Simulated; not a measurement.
# One crystal, many levels of theory: Ge5H2 (hydrogen-terminated (110) film, 5 layers)

Wanted: a ladder of band gaps for Ge5H2 (hydrogen-terminated (110) film, 5 layers), cheapest first.

Program: an electronic-structure code. Level of theory: density functionals, hybrids and G0W0, plane waves, PAW. Results are calculated unless marked as measured.

**1. The starting structure**

The cell holds 14 atoms: 10 Ge and 4 H. Its edges and angles: a = 4.001 Å, b = 5.658 Å, c = 44.200 Å, α = 90.0°, β = 90.0°, γ = 90.0°. It derives from Ge. Vacuum lies along c.

The structure was relaxed with PBEsol (ions only). The runs that relaxed it are not among those shown. The Coulomb interaction is cut off across the vacuum.

**2. PBEsol on the 6×4×1 mesh**

Levels along a band path, at the cheap level, show where the edges lie and whether the meshes to come will hold them.

This step: DFT, PBEsol, plane waves, PAW; PAW set soft_1.

input.yaml

```yaml
crystal:
  lattice:
    - [4.000810168, 0.0, 0.0]
    - [0.0, 5.658, 0.0]
    - [0.0, 0.0, 44.2]
  atoms:
    - { symbol: Ge, position: [0.0, 0.0029421802, 0.4100844888] }
    - { symbol: Ge, position: [0.0, 0.7500327669, 0.4547781632] }
    - { symbol: Ge, position: [0.5, 0.4999672331, 0.4547781632] }
    - { symbol: Ge, position: [0.5, 0.2470578198, 0.4100844888] }
    - { symbol: Ge, position: [0.0, -0.0002244837, 0.5] }
    - { symbol: Ge, position: [0.0, 0.7500327669, 0.5452218368] }
    - { symbol: Ge, position: [0.5, 0.4999672331, 0.5452218368] }
    - { symbol: Ge, position: [0.5, 0.2502244837, 0.5] }
    - { symbol: Ge, position: [0.0, 0.0029421802, 0.5899155112] }
    - { symbol: Ge, position: [0.5, 0.2470578198, 0.5899155112] }
    - { symbol: H, position: [0.0, 0.8436833107, 0.381492143] }
    - { symbol: H, position: [0.5, 0.4063166893, 0.381492143] }
    - { symbol: H, position: [0.0, 0.8436833107, 0.618507857] }
    - { symbol: H, position: [0.5, 0.4063166893, 0.618507857] }
  periodic: [true, true, false]
kpoints:
  mp_grid: { grid: [6, 4, 1] }
  band_path:
    path: [[0, 0, 0], [0.5, 0, 0], [0.5, 0.5, 0], [0, 0.5, 0], [0, 0, 0]]
    npoints: 10
hamiltonian:
  xc: pbesol
  pseudopotentials: { kind: paw, paw: { folder: soft_1 }, xc_functional: pbe }
scf:
  occupations: { method: fermi_dirac, width: 0.02 }
  n_extra_bands: 8
output:
  eigenvalues: true
  write_density: true
  write_potential: true
  elf: true
  volumetric_format: npy
```

Command:

```bash
> dft run input.yaml --threads 3 --pin off --max-ram 92160MiB --backend cuda --events-out ev --progress --plain --runs-dir out --devices 1 --max-vram 13GiB
```

Numbers of over 12 decimals in the logs are rounded to 6 here.

Output:

```text
scf.n_extra_bands = 8 over 72 filled bands (N_el = 144.0): the run solves 80 bands
GPUs: using 1 of 1 available (devices: 1).
Engine: dft, x86_64-unknown-linux-gnu
Pseudopotentials: kind: paw
Pseudopotential: Ge, paw, valence charge 14, recommended cutoff 420 eV (normal), soft_1/Ge.paw
Pseudopotential: H, paw, valence charge 1, recommended cutoff 420 eV (normal), soft_1/H.paw
Functional definition: PBEsol
  exchange = pbesol_x
  correlation = pbesol_c
device memory: the entry about to start is reckoned to put 7.8 GiB on a device that reports 59.8 GiB free (of which the cap on the GPU budget leaves the run 13.0 GiB)
GPU FFT provider: cuFFT
GPU libraries: cuBLAS 13.8.2, cuFFT 12.4.0, cuSOLVER 12.3.4
Crystal: 14 atoms, lattice volume = 1000.537 Å³
Basis set: ecut = 420 eV, 19689 PW (Γ)
Bands: 80, of which v1, the nominal top of the filled ones, is band 72 counted from 1 (71 counted from 0)
Symmetry: 8 space group operations
Space group: Pmma (ITA 51), of the structure as read, at distance tolerance 1.0e-4 Å
k-points: 12 of 24
Non-local potential: Ge, projectors of the file, l = 0: 2, l = 1: 2, l = 2: 3, l = 3: 1
Non-local potential: H, projectors of the file, l = 0: 2, l = 1: 1
PAW form: soft (Blöchl's): semilocal exchange-correlation on the pseudo side does not see the compensation charge
PAW frozen core: Ge, regenerated for the run's functional, and the local potential with it (the file was generated under x = pbe(κ = 0.804, μ = 0.219515), c = pbe(β = 0.066725))
PAW one-centre angular grid: Ge, 590 points (default); XC on 64 Gauss nodes
PAW one-centre angular grid: H, 110 points (default); XC on 64 Gauss nodes
Initial density: superposition of atomic densities (neutral atoms: chi_scale 0, normalization atom)
Initial wavefunctions: pseudopotential atomic-orbital guess
GPU buffer pool allocated for 324000 grid points (all kernels)
GPU transforms: local potential and band sums: pruned to the plane-wave sphere, on 27×40×300
Functional: x = pbesol(κ = 0.804, μ = 0.123457), c = pbesol(β = 0.046)
SCF iter   1: F=—  HF=-42597.656528 eV  |F-HF|=—  |Δ(HF+E_count)|=         —  Δρ=2.37e-2  dr2=4.68e0  ethr=3.10e-3  ⟨swp⟩=9.4  Hψ=4353  notcnv=0
preconditioner: auto → Resta (q_TF=auto, 1.975 Å⁻¹)  ε∞=1.4  [insulator: Δε(μ)=0.777 eV  Ē_g=21.055 eV  σ=0.020 eV  W_gap=1.00  n_scr=134 (ndim 8)  ℏωp=14.1 eV  f_vac=0.709  D(μ)=0.00/eV (n_scr^D=0)  ε∞_Penn≈1.4  vacuum switching on, ρ_ref=3.2e-2 e/Å³]
SCF iter   2: F=—  HF=-42596.665606 eV  |F-HF|=—  |Δ(HF+E_count)|=   9.91e-1  Δρ=1.08e-2  dr2=9.74e-1  ethr=3.10e-3  ⟨swp⟩=2.7  Hψ=1390  notcnv=0  defer=33
SCF iter   3: F=—  HF=-42596.551811 eV  |F-HF|=—  |Δ(HF+E_count)|=   1.14e-1  Δρ=2.44e-3  dr2=6.19e-1  ethr=6.77e-4  ⟨swp⟩=4.0  Hψ=1434  notcnv=0  defer=34
SCF iter   4: F=—  HF=-42596.460313 eV  |F-HF|=—  |Δ(HF+E_count)|=   9.15e-2  Δρ=1.19e-3  dr2=2.12e-2  ethr=4.30e-4  ⟨swp⟩=3.6  Hψ=1504  notcnv=0  defer=34
SCF iter   5: F=—  HF=-42596.459141 eV  |F-HF|=—  |Δ(HF+E_count)|=   1.17e-3  Δρ=4.51e-4  dr2=1.03e-3  ethr=1.47e-5  ⟨swp⟩=3.2  Hψ=1380  notcnv=0  defer=34
SCF iter   6: F=—  HF=-42596.459389 eV  |F-HF|=—  |Δ(HF+E_count)|=   2.49e-4  Δρ=8.44e-5  dr2=6.35e-5  ethr=7.13e-7  ⟨swp⟩=3.4  Hψ=1627  notcnv=0  defer=34
SCF iter   7: F=—  HF=-42596.459651 eV  |F-HF|=—  |Δ(HF+E_count)|=   2.61e-4  Δρ=2.22e-5  dr2=7.44e-6  ethr=4.41e-8  ⟨swp⟩=3.0  Hψ=1970  notcnv=0  defer=34
SCF iter   8: F=—  HF=-42596.459651 eV  |F-HF|=—  |Δ(HF+E_count)|=   6.91e-7  Δρ=8.91e-6  dr2=6.50e-7  ethr=5.17e-9  ⟨swp⟩=3.5  Hψ=2002  notcnv=0  defer=34
SCF iter   9: F=-42596.459652 eV  HF=-42596.459652 eV  |F-HF|=4.28e-8  |Δ(HF+E_count)|=   7.14e-7  Δρ=2.63e-6  dr2=5.59e-8  ethr=6.94e-11  ⟨swp⟩=15.0  Hψ=3914  notcnv=0
SCF 1 converged in 9 iterations: F = -42596.459652 eV  dr2 = 5.59e-8
[...]
device memory: the entry about to start is reckoned to put 6.0 GiB on a device that reports 59.2 GiB free (of which the cap on the GPU budget leaves the run 12.9 GiB)
NSCF: frozen V_eff on 41 k-points
WARN: The output density's exchange-correlation potential varies sharply where the density is thin. Do not read a vacuum level from v_tot or v_xc, or from such a field of the output density. On a cell that repeats whose density bears no net charge and no dipole along the vacuum's axis use v_es (v_loc + v_h of the components); under efield.dipole_correction with no amplitude use v_es + v_field, which holds any externa [...]
SCF converged after 9 iterations
Free energy (F): -42596.459652 eV
Harris-Foulkes:  -42596.459652 eV  (|F-HF|=4.28e-8)
Internal energy: -42596.459652 eV  (E = F + TS)
E sigma→0 (E₀):  -42596.459652 eV
Fermi energy:    -3.936472 eV
--- Per-component energies (eV) ---
  E_band       = -3309.364807
  E_kinetic    = 979.294875
  E_local      = -658699.760415  (includes V_loc(G=0)·N_el)
  E_nonlocal   = 2201.589491
  E_hartree    = 327916.672362
  E_xc         = -742.913088
  E_vxc        = -693.309300  (∫ρ·V_xc dr)
  E_paw        = -19732.274642  (= ΣΔE_a)
  E_vpaw       = -2930.537882  (= ΣTr[D̂ρ^β])
  E_aug_tail   = -0.003409  (compensation charges beyond the density's cutoff)
  E_ewald      = 305471.755797
  E_core_change = 9.179378  (= ΣΔE_core)
  E_smearing   = -0.000000  (= −TS)
  E_closure    = -0.000000  (closes the sum)
  Σ components = -42596.459652   (vs F -42596.459652, Δ=0.00e0)
--- Band table (eV; the first three rows and the last of 12) ---
  k-point 0: bands = [... 68 lower, -5.3086, -4.9460, -4.8243, -4.2758, -3.2608, -3.1014, -2.7575, -2.5023, ... 4 higher]
  k-point 1: bands = [... 68 lower, -5.5051, -5.2932, -5.1145, -4.9793, -3.2161, -3.1592, -2.9755, -2.6297, ... 4 higher]
  k-point 2: bands = [... 68 lower, -5.7719, -5.6899, -5.6898, -5.5534, -3.5971, -3.2780, -2.7285, -2.7016, ... 4 higher]
  k-point 11: bands = [... 68 lower, -6.3626, -6.3626, -5.9448, -5.9448, -2.9816, -2.9816, -1.2926, -1.2926, ... 4 higher]
```

Run time: 14 s. Hardware: 1 × NVIDIA H100 80GB HBM3 (shared by 6 runs) with 3 threads of AMD EPYC 7R13 (Zen 3), shared host; peak memory 1.4 GiB.

This step gave:

| Property | Result |
| --- | --- |
| filled bands | 72 |
| gap | 0.6787 eV |
| valence top at | Γ |
| conduction bottom at | Y |
| least direct gap | 1.015 eV |
| cell height | 44.2 Å |
| thickness between outer atoms | 10.48 Å |
| ionisation potential (top face) | 4.276 eV |
| electron affinity (top face) | 3.597 eV |

The gap is indirect, with the least direct gap 0.34 eV higher.

**3. PBEsol+SOC on the 6×4×1 mesh**

Spin-orbit coupling can split or shift the edges; a non-collinear run measures by how much.

This step: DFT, PBEsol with spin-orbit coupling, plane waves, PAW; PAW set soft_1.

Edit input.yaml of step 2 so:

```diff
@@ -24,10 +24,13 @@
   band_path:
-    path: [[0, 0, 0], [0.5, 0, 0], [0.5, 0.5, 0], [0, 0.5, 0], [0, 0, 0]]
-    npoints: 10
+    path: [[0.0, 0.0, 0.0], [0.5, 0.0, 0.0], [0.5, 0.5, 0.0], [0.0, 0.5, 0.0]]
+    npoints: 1
 hamiltonian:
   xc: pbesol
-  pseudopotentials: { kind: paw, paw: { folder: soft_1 }, xc_functional: pbe }
+  pseudopotentials: { kind: paw_fr, paw: { folder: soft_1 }, xc_functional: pbe }
 scf:
   occupations: { method: fermi_dirac, width: 0.02 }
-  n_extra_bands: 8
+  n_extra_bands: 16
+magnetization:
+  noncollinear: true
+  spin_orbit: true
 output:
```

Output:

```text
[...]
GPUs: using 1 of 1 available (devices: 1).
[...]
non-collinear run that drives no moment, with spin-orbit: no starting moment large enough to seed its density (crystal.atoms[].spin), no starting occupations that ask for one, no magnetisation constraint and no magnetic field, so the semilocal B_xc is pinned to zero
[...]
GPU FFT provider: cuFFT
GPU libraries: cuBLAS 13.8.2, cuFFT 12.4.0, cuSOLVER 12.3.4
Crystal: 14 atoms, lattice volume = 1000.537 Å³
Basis set: ecut = 420 eV, 19689 PW (Γ)
Bands: 160, of which v1, the nominal top of the filled ones, is band 144 counted from 1 (143 counted from 0)
Symmetry: 8 space group operations + 8 with time reversal
[...]
k-points: 12 of 24
Projection manifold: j_resolved (fully-relativistic pseudo-atomic orbitals)
[...]
GPU buffer pool allocated for 324000 grid points (all kernels)
[...]
site 9: m = (+0.0000, +0.0000, +0.0000) μB, |m| = 0.0000 μB  (R = 0.64 Å)
  site 10: m = (+0.0000, +0.0000, +0.0000) μB, |m| = 0.0000 μB  (R = 0.64 Å)
  site 11: m = (+0.0000, +0.0000, +0.0000) μB, |m| = 0.0000 μB  (R = 0.64 Å)
  site 12: m = (+0.0000, +0.0000, +0.0000) μB, |m| = 0.0000 μB  (R = 0.64 Å)
  site 13: m = (+0.0000, +0.0000, +0.0000) μB, |m| = 0.0000 μB  (R = 0.64 Å)
Free energy (F): -42597.400926 eV
[...]
Internal energy: -42597.400926 eV  (E = F + TS)
E sigma→0 (E₀):  -42597.400926 eV
Fermi energy:    -3.928621 eV
[...]
--- Band table (eV; the first three rows and the last of 12) ---
  k-point 0: bands = [... 140 lower, -4.8227, -4.8227, -4.2620, -4.2620, -3.2588, -3.2588, -3.0991, -3.0991, ... 12 higher]
  k-point 1: bands = [... 140 lower, -5.0925, -5.0925, -4.9650, -4.9650, -3.2149, -3.2149, -3.1575, -3.1575, ... 12 higher]
  k-point 2: bands = [... 140 lower, -5.6503, -5.6503, -5.5186, -5.5186, -3.5953, -3.5953, -3.2765, -3.2765, ... 12 higher]
  k-point 11: bands = [... 140 lower, -5.9326, -5.9326, -5.9326, -5.9326, -2.9803, -2.9803, -2.9803, -2.9803, ... 12 higher]
[key lines of the parts left out:]
SCF converged after 9 iterations
Magnetization: |M| = 0.0000 μB,  M = (+0.0000, +0.0000, +0.0000) μB
```

Run time: 19 s. Hardware: 1 × NVIDIA H100 80GB HBM3 (shared by 6 runs) with 3 threads; peak memory 2.7 GiB.

Numbers from this step:

```yaml
gap: 0.6667 eV
valence_top_at: Γ
conduction_bottom_at: Y
least_direct_gap: 1.003 eV
cell_height: 44.2 Å
thickness_between_outer_atoms: 10.48 Å
ionisation_potential_top_face: 4.262 eV
electron_affinity_top_face: 3.595 eV
```

The gap stands −0.01 eV against PBEsol.

**4. HSE06 on the 6×4×1 mesh**

HSE06 mixes in a quarter of exact exchange at short range. Exchange couples all pairs of k points, which makes a full band path dear, so levels are read on the mesh and at chosen points.

This step: DFT, HSE06, plane waves, PAW; PAW set soft_1.

Edit input.yaml of step 3 so:

```diff
@@ -27,15 +27,8 @@
 hamiltonian:
-  xc: pbesol
-  pseudopotentials: { kind: paw_fr, paw: { folder: soft_1 }, xc_functional: pbe }
+  xc: hse06
+  pseudopotentials: { kind: paw, paw: { folder: soft_1 } }
 scf:
-  occupations: { method: fermi_dirac, width: 0.02 }
-  n_extra_bands: 16
-magnetization:
-  noncollinear: true
-  spin_orbit: true
+  occupations: { method: fixed }
+  n_extra_bands: 8
 output:
   eigenvalues: true
-  write_density: true
-  write_potential: true
-  elf: true
-  volumetric_format: npy
```

Output:

```text
[...]
GPUs: using 1 of 1 available (devices: 1).
[...]
davidson cushion auto → on  (no smearing: the cushion is to keep the highest requested band from converging to the state above it; pin scf.eigensolver.cushion to override)
[...]
GPU FFT provider: cuFFT
GPU libraries: cuBLAS 13.8.2, cuFFT 12.4.0, cuSOLVER 12.3.4
Crystal: 14 atoms, lattice volume = 1000.537 Å³
Basis set: ecut = 420 eV, 19689 PW (Γ)
[...]
k-point 0: bands = [... 68 lower, -5.7664, -5.3196, -5.2129, -4.6239, -2.9818, -2.6118, -2.4296, -2.1858, ... 4 higher]
  k-point 1: bands = [... 68 lower, -5.9191, -5.7104, -5.5263, -5.3643, -2.8751, -2.8175, -2.6143, -2.2905, ... 4 higher]
  k-point 2: bands = [... 68 lower, -6.2419, -6.1513, -6.1508, -6.0105, -3.2213, -2.9536, -2.4029, -2.3770, ... 4 higher]
  k-point 11: bands = [... 68 lower, -6.8979, -6.8979, -6.4227, -6.4227, -2.5998, -2.5998, -0.8165, -0.8165, ... 4 higher]
  the weakly bound empty levels are not read free of the cell's end (exact_exchange)
[key lines of the parts left out:]
Free energy (F): -43021.384797 eV
Fermi energy:    -4.623880 eV
```

It took 2 min on 1 × NVIDIA H100 80GB HBM3 (shared by 6 runs) with 3 threads; peak memory 2.8 GiB.

This step gave:

```
gap                             : 1.403 eV
valence top at                  : Γ
conduction bottom at            : Y
least direct gap                : 1.642 eV
ionisation potential (top face) : 4.624 eV
electron affinity (top face)    : 3.221 eV
```

The gap stands +0.72 eV against PBEsol.

(Continued in part 2 of 2.)

[Paths, hosts, dates, memory and timing lines, banners, echoed tables and standing remarks are left out of the program output.]

[Logs are printed without paths, hosts, clocks, repeated set-up lines and the standing remarks that a program may print on its own settings, such as how far it seeks lower states.]

[Runs of the session that timed out or met a known fault of the program may be left out.]

[Cells called generated may have been cut or substituted from an entry of the Crystallography Open Database or the Materials Project.]

[Hosts, paths, dates, database ids (printed as entryN), source tags and the programs' standing remarks are cut or masked in the printed files.]
